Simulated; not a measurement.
## Magnetic state of 1 ML Ni on Ta(001), 1 substrate layers from several starts: cost of one run

PBE; plane-wave spin-polarised DFT, collinear, PAW, self-consistent single point; PAW set soft_1. The cell holds 4 atoms.

This order needs a doubled cell of 4 atoms.

File input.yaml:

```yaml
crystal:
  lattice:
    - [6.60512, 0.0, 0.0]
    - [3.30256, 3.30256, 0.0]
    - [0.0, 0.0, 15.294495]
  atoms:
    - { symbol: Ta, position: [0.0, 0.0, 0.46953571] }
    - { symbol: Ta, position: [0.5, 0.0, 0.46953571] }
    - { symbol: Ni, position: [0.0, 0.5, 0.53046429], spin: 1.0 }
    - { symbol: Ni, position: [0.5, 0.5, 0.53046429], spin: -1.0 }
magnetization:
  spin_polarized: true
kpoints:
  mp_grid: { grid: [7, 14, 1] }
hamiltonian:
  xc: pbe
  pseudopotentials: { kind: paw, paw: { folder: soft_1 } }
scf:
  occupations: { method: fermi_dirac, width: 0.05 }
  lower_state_search: "off"
checkpoint:
  write: ground.run
  compress: false
  write_wavefunctions: false
  write_every: 100000
```

The run is started by

```
dft run input.yaml --threads 4 --pin off --max-ram 8192MiB --backend cpu --events-out ev --progress --plain --runs-dir out
```

The cutoff in use is 420 eV. For reference, a run of the same kind (4 atoms, 32 k-points, 39 bands, 6,539 plane waves and two spins; 27 SCF cycles) took 43 s and 0.97 GiB on the same hardware.

In doubt: warnings of the run leave room for a lower electronic state (in some of the runs), so energies may not be the lowest and differences between runs may mislead.

Q: Estimate wall time and peak memory on 4 threads of Arm Neoverse V1, shared host.

A cutoff of 420 eV is a sphere of radius 10.5 Å⁻¹, so a cell of 334 Å³ holds about V·G³/6π² = 6,520 plane waves. Symmetry cuts the 7×14×1 mesh from 98 to 20 points. The run has 20 k-points, 39 bands, 6,467 plane waves and two spins. Taking the work of a cycle as k-points × spins × bands × plane waves, that is 0.62 times the reference, or 26 s at the reference's 27 cycles. The run needed 72 SCF cycles, which makes it about 70 s. One copy of the wavefunctions takes 0.15 GiB at 16 bytes a coefficient, against 0.24 GiB in the reference; grids, projectors and work arrays come on top. Measured: about 96 s, with a peak of 0.83 GiB. The run took longer than this simple count says.

[Logs and program files are shortened in this print: banners, set-up blocks, solver, clock and traceback lines can be left out without a mark of their own.]

[Logs are printed without paths, hosts, clocks, repeated set-up lines and the standing remarks that a program may print on its own settings, such as how far it seeks lower states.]

[Hosts, paths, dates, database ids (printed as entryN), source tags and the programs' standing remarks are cut or masked in the printed files.]

[Where a cell is said to come from a database of computed structures, the database is the Materials Project.]
